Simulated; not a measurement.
# InAs (model cell, started as layered BN type): following an unstable mode

Wanted: the energy along a soft mode of InAs (model cell, started as layered BN type) and the structure at the end.

Program: an electronic-structure code. Level of theory: DFT r2SCAN, scalar-relativistic, plane waves, PAW; PAW set soft_1. Results are calculated unless marked as measured.

This is a report of a sequence of runs, with most program output left out.

The structure was built from a prototype and need not be the compound's stable phase.

### Step 1. The starting structure

It takes space group P6_3/mmc (No. 194, hexagonal). The conventional cell has a = 4.599 Å, b = 4.599 Å, c = 6.016 Å, α = 90.00°, β = 90.00°, γ = 120.00°. Nearest to In lie 5 As at 2.66 to 3.01 Å. Nearest to As lie 5 In at 2.66 to 3.01 Å. Farther neighbours are not listed.

Structure file:

```cif
data_structure
_symmetry_space_group_name_H-M 'P6_3/mmc'
_symmetry_Int_Tables_number 194
_cell_length_a 4.5991
_cell_length_b 4.5991
_cell_length_c 6.0160
_cell_angle_alpha 90.000
_cell_angle_beta 90.000
_cell_angle_gamma 120.000
_cell_volume 110.20
loop_
_atom_site_label
_atom_site_type_symbol
_atom_site_symmetry_multiplicity
_atom_site_Wyckoff_symbol
_atom_site_fract_x
_atom_site_fract_y
_atom_site_fract_z
_atom_site_occupancy
In1 In 2 c 0.33333 0.66667 0.25000 1
As1 As 2 d 0.66667 0.33333 0.25000 1
```

### Step 2. The dispersion

The cell comes from relaxations at this level that are not shown. The mesh has a single point along some directions, so zone-edge points there are not solved. Linear response on a 2×2×1 q mesh gives force constants as far as a supercell of that size would.

input.yaml

```yaml
crystal:
  lattice:
    - [4.5991165228, 0.0, 0.0]
    - [-2.2995582614, 3.9829517437, 0.0]
    - [0.0, 0.0, 6.0160170848]
  atoms:
    - { symbol: In, position: [0.3333333333, 0.6666666667, 0.25] }
    - { symbol: In, position: [0.6666666667, 0.3333333333, 0.75] }
    - { symbol: As, position: [0.6666666667, 0.3333333333, 0.25] }
    - { symbol: As, position: [0.3333333333, 0.6666666667, 0.75] }
kpoints:
  mp_grid: { grid: [12, 12, 6] }
hamiltonian:
  xc: r2scan
  pseudopotentials: { kind: paw, paw: { folder: soft_1 } }
scf:
  occupations: { method: methfessel_paxton, width: 0.2 }
output:
  eigenvalues: true
phonons:
  method: dfpt
  qmesh: [2, 2, 1]
  temperatures: { t_max: 1000, t_step: 50 }
  qpath:
    path:
      - [[0.0, 0.0, 0.0], [0.5, 0.0, 0.0], [0.33333333, 0.33333333, 0.0], [0.0, 0.0, 0.0], [0.0, 0.0, 0.5], [0.5, 0.0, 0.5], [0.33333333, 0.33333333, 0.5], [0.0, 0.0, 0.5]]
      - [[0.5, 0.0, 0.5], [0.5, 0.0, 0.0]]
      - [[0.33333333, 0.33333333, 0.5], [0.33333333, 0.33333333, 0.0]]
    npoints: 10
```

Launch:

```console
> dft run input.yaml --threads 4 --pin off --max-ram 10240MiB --backend cpu --events-out ev --progress --plain --runs-dir out
```

Elapsed: 14 min, on 4 threads of Intel Xeon Platinum 8375C at 2.90GHz (Ice Lake), shared host; peak memory 5.1 GiB; 54 min of CPU time.

Numbers from this step:

- volume per atom: 27.55 Å³
- gap on the k-mesh: 0 eV
- sum-rule residual before enforcement: 1.67e-4 eV/Å²
- point group: 6/mmm
- highest optical mode at the zone centre (no LO-TO term): 212.7 cm⁻¹
- lowest optical zone-centre mode: -120.9 cm⁻¹
- lowest mode on the q mesh (acoustic modes at Γ apart): -120.9 cm⁻¹
- highest frequency at a solved wavevector (no LO-TO term at Γ): 212.7 cm⁻¹

Frequencies (cm⁻¹) solved at each irreducible wavevector; negative means imaginary. Frequencies by wavevector, by row:

```tsv
q in reciprocal lattice units	star	mode 1	mode 2	mode 3	mode 4	mode 10	mode 11	mode 12
0 0 0	1	-120.9	0	0	0	211.7	212.7	212.7
0 -0.5 0	3	-95	-58.7	28.1	56.7	191.5	199.5	209.4
```

Symmetry leaves 2 wavevectors to solve. The lowest mode among them, the acoustic zeros apart, lies at Γ and is imaginary, 120.9i cm⁻¹, so the energy falls along it.

### Step 3. The mode frozen in, largest atomic shift 0 Å

The mode followed lies at Γ with frequency 120.9i cm⁻¹, the softest among the wavevectors solved. At small amplitude the distorted cell has space group no. 186 by a symmetry search on the positions. The undistorted cell that holds it gives the zero of energy on the same k mesh.

input.yaml, the sections that differ from step 2:

```yaml
output:
  forces: true
  stress: true
  eigenvalues: true
# crystal, kpoints, hamiltonian, scf: as in step 2
# phonons: removed
```

It took 6 s on 4 threads; peak memory 1 GiB.

This step gave:

* pressure: -0.002778 GPa
* energy from the undistorted cell: 0 meV/atom

The run ends at a pressure of 0.00 GPa.

### Step 4. The mode frozen in, largest atomic shift 0.22 Å

The atoms are moved along the unstable eigenvector, the largest shift by 0.22 Å, with the cell fixed.

input.yaml, the sections that differ from step 3:

```yaml
crystal:
  lattice:
    - [4.5991165228, 0.0, 0.0]
    - [-2.2995582614, 3.9829517437, 0.0]
    - [0.0, 0.0, 6.0160170848]
  atoms:
    - { symbol: In, position: [0.3333333333, 0.6666666667, 0.2261377904] }
    - { symbol: In, position: [0.6666666667, 0.3333333333, 0.7261377904] }
    - { symbol: As, position: [0.6666666667, 0.3333333333, 0.2865690451] }
    - { symbol: As, position: [0.3333333333, 0.6666666667, 0.7865690451] }
# kpoints, hamiltonian, scf, output: as in step 3
```

It took 9.7 s on 4 threads; peak memory 0.97 GiB; 38 s of CPU time.

Numbers from this step:

```
pressure                         : 1.165 GPa
energy from the undistorted cell : -47.47 meV/atom
```

The energy, extrapolated to zero smearing, is -47.47 meV/atom against the undistorted cell.

The run ends at a pressure of 1.16 GPa, with forces up to 0.18 eV/Å.

### Step 5. Energy along the mode, all amplitudes (two of the runs are shown above)

An imaginary frequency means negative curvature, so the energy should fall and then rise again as anharmonic terms take over.

Numbers from this step:

* depth at the lowest point sampled: 47.47 meV/atom
* largest atomic shift at that point: 0.22 Å

Energy from the parent against largest atomic shift:

```tsv
largest atomic shift (Å)	energy from the parent (meV/atom)
0.000	0
0.040	-2.63
0.080	-10.0
0.140	-26.8
0.220	-47.5
0.320	-23.6
0.450	235
```

Displacement at unit largest shift by atom:

```tsv
atom	x (Å)	y (Å)	z (Å)	size
In1	0.00	0.00	-0.65	0.65
In2	0.00	0.00	-0.65	0.65
As3	0.00	0.00	1.00	1.00
As4	0.00	0.00	1.00	1.00
```

The lowest of the steps tried is at 0.22 Å, 47.5 meV/atom below the parent; the bottom of the well need not coincide with a step.

### Step 6. Relaxing from the distorted cell

Starting from the lowest point found, all atoms and the cell are let go, so that strain and other modes of the same symmetry can join in.

Changes to input.yaml since step 4:

```diff
@@ -21 +21,6 @@
   eigenvalues: true
+relax:
+  adjacent_minimum: "off"
+  f_tol: 0.002
+  max_steps: 120
+  cell: { stress_tol: 0.03 }
```

It took 73 s on 4 threads; peak memory 1 GiB; 4.8 min of CPU time.

Step by step:

```tsv
step	energy less that of the first step (eV)	largest force component (eV/Å)	pressure (GPa)	volume (Å³)
1	0.0000	0.1751	1.16	110.20
2	-0.3267	0.4054	0.07	112.88
3	-0.6658	0.1109	0.59	113.11
4	-0.8331	0.0863	0.37	113.33
5	-0.8583	0.0042	0.05	113.86
6	-0.8585	0.0017	-0.01	113.95
7*	-0.8598	0.0018	0.00	113.95
```

Relaxation steps marked * repeat the geometry before them on a plane-wave basis chosen anew for their cell, so energy and pressure can jump there.

The run keeps the 12 symmetry operations that it works with, so distortions that break them were not tested.

```tsv
cell as run	before	after	change
a (Å)	4.599	4.310	-6.3 %
b (Å)	4.599	4.310	-6.3 %
c (Å)	6.016	7.084	+17.8 %
volume (Å³/atom)	27.55	28.49	+3.4 %
```

The atoms that moved most (Å, as changes of fractional coordinates times the final cell):

```tsv
atom	dx	dy	dz	length
As4	0.000	0.000	0.231	0.231
In2	0.000	0.000	-0.231	0.231
In1	0.000	0.000	-0.231	0.231
As3	0.000	0.000	0.231	0.231
```

The relaxed structure:

```xyz
4
Lattice="4.3097 0.0000 0.0000 -2.1549 3.7323 0.0000 0.0000 0.0000 7.0843" Properties=species:S:1:pos:R:3 pbc="T T T"
In    0.0000    2.4882    1.3708
In    2.1549    1.2441    4.9130
As    2.1549    1.2441    2.2614
As    0.0000    2.4882    5.8035
```

This step gave:

| Property | Result |
| --- | --- |
| pressure | 3.04e-4 GPa |
| volume per atom | 28.49 Å³ |
| gap on the k-mesh | 0.1337 eV |

The distorted start has space group P6_3mc; the relaxation ends in P6_3mc.

### Step 7. The new phase in its own primitive cell

The relaxed structure is symmetrised, reduced to its primitive cell and relaxed tightly, as its phonons need.

input.yaml, the sections that differ from step 6:

```yaml
crystal:
  lattice:
    - [4.3097244667, 0.0, 0.0]
    - [-2.1548622334, 3.7323308715, 0.0]
    - [0.0, 0.0, 7.0842983109]
  atoms:
    - { symbol: In, position: [0.3333333333, 0.6666666667, 0.1935001365] }
    - { symbol: In, position: [0.6666666667, 0.3333333333, 0.6935001365] }
    - { symbol: As, position: [0.6666666667, 0.3333333333, 0.319206699] }
    - { symbol: As, position: [0.3333333333, 0.6666666667, 0.819206699] }
kpoints:
  mp_grid: { grid: [9, 9, 6] }
relax:
  adjacent_minimum: "off"
  f_tol: 0.001
  max_steps: 60
  cell: { stress_tol: 0.01 }
# hamiltonian, scf, output: as in step 6
```

Elapsed: 25 s, on 4 threads; peak memory 0.96 GiB; 95 s of CPU time.

Little changed from the start: no atom moved by 0.005 Å and no cell edge by 0.1 %.

Numbers from this step:

```yaml
pressure: 4.20e-6 GPa
gap_on_the_k_mesh: 0.1344 eV
direct_gap_on_mesh: 0.1344 eV
```

The largest force component left is 0.0068 meV/Å and the pressure is 0.000 GPa, within the tolerances set. The cell now holds 28.49 Å³/atom.

### Step 8. Modes of the new phase, k-mesh 9×9×6

A relaxed structure may still be a saddle point, so its zone-centre modes are computed. No field response is asked.

input.yaml, the sections that differ from step 7:

```yaml
crystal:
  lattice:
    - [4.3097762043, 0.0, 0.0]
    - [-2.1548881022, 3.7323756776, 0.0]
    - [0.0, 0.0, 7.083887208]
  atoms:
    - { symbol: In, position: [0.3333333333, 0.6666666667, 0.1935253651] }
    - { symbol: In, position: [0.6666666667, 0.3333333333, 0.6935253651] }
    - { symbol: As, position: [0.6666666667, 0.3333333333, 0.3191814704] }
    - { symbol: As, position: [0.3333333333, 0.6666666667, 0.8191814704] }
output:
  eigenvalues: true
phonons:
  method: dfpt
# kpoints, hamiltonian, scf: as in step 7
# relax: removed
```

Wall time 3.8 min (4 threads); peak memory 3.7 GiB; 15 min of CPU time.

Numbers from this step:

```yaml
sum_rule_residual_before_enforcement: 1.18e-4 eV/Å²
point_group: 6mm
highest_optical_mode_at_the_zone_centre_no_lo_to_term: 211.8 cm⁻¹
lowest_optical_zone_centre_mode: 42.03 cm⁻¹
```

Patterns of degenerate modes are one choice out of their space. Modes at Γ, with each element's share of the kinetic energy:

```tsv
mode	frequency (cm⁻¹)	symmetry	In %	As %
1	0.0	acoustic	61	39
2	0.0	acoustic	61	39
3	0.0	acoustic	61	39
4	42.0	E2	64	36
5	42.0	E2	64	36
6	151.4	B1	89	11
7	205.1	B1	11	89
8	206.0	E2	36	64
9	206.0	E2	36	64
10	208.6	A1	39	61
11	211.8	E1	39	61
12	211.8	E1	39	61
```

Displacements in mode 5 (42.0 cm⁻¹), the largest set to 1:
```
In1  0.00  1.00  0.00
In2  0.00 -1.00  0.00
As3  0.00  0.92  0.00
As4  0.00 -0.92  0.00
```

Displacements in mode 7 (205.1 cm⁻¹), the largest set to 1:
```
In1  0.00  0.00 -0.29
In2  0.00  0.00  0.29
As3  0.00  0.00 -1.00
As4  0.00  0.00  1.00
```

Before it was imposed, the acoustic sum rule was missed by 1.2e-4 eV/Å². Small misses are needed for a sound result but don't prove that mesh and cutoff are converged. The lowest optical mode is real, 42.0 cm⁻¹.

### Step 9. Outcome

| Property | Result |
| --- | --- |
| unstable mode of the parent | q = (0, 0, 0), 121i cm⁻¹ |
| depth at the lowest point sampled | 47.5 meV/atom |
| largest atomic shift at that point | 0.22 Å |
| space group reached (within 0.01 Å) | P6_3mc |
| energy gained over the parent (first relaxation, on the mesh of the frozen mode) | 262 meV/atom |
| volume per atom, phase reached | 28.5 Å³ |
| gap on the k-mesh, phase reached | 0.134 eV |
| lowest optical zone-centre mode, phase reached | 42.0 cm⁻¹ |
| highest optical mode at the zone centre (no LO-TO term), phase reached | 212 cm⁻¹ |

What this shows: Along this mode the structure falls into P6_3mc, 262 meV/atom below the parent. At the parent's cell the well is 47.47 meV/atom deep on the steps tried, with its lowest point at a shift of 0.22 Å. Relaxing atoms and cell changes the gain by +214.94 meV/atom against the lowest step (energies at zero smearing). Most of the total comes from this relaxation. The new phase has no imaginary mode at the zone centre of its cell; other wavevectors were not checked. Of the 2 patterns followed to their end from this parent, this one reaches the lowest energy. Each path keeps the symmetry of its pattern, so a lower phase may lie along a pattern not tried. The q mesh is too sparse to interpolate, so only the solved wavevectors are given. Where the functional closes the gap at Γ, the partly filled states at that one point of a Γ-centred mesh soften the zone-centre modes by up to a few per cent. With no gap, or one that is small against the smearing, the frequencies hang on the k mesh and the smearing, most of all near Kohn anomalies. A phonon run warned that its eigensolver left some bands unconverged in a pass. The starting cell was built on a prototype and not taken from a measurement, so the phase need not exist.

[Logs are printed without paths, hosts, clocks, repeated set-up lines and the standing remarks that a program may print on its own settings, such as how far it seeks lower states.]

[Hosts, paths, dates, database ids (printed as entryN), source tags and the programs' standing remarks are cut or masked in the printed files.]
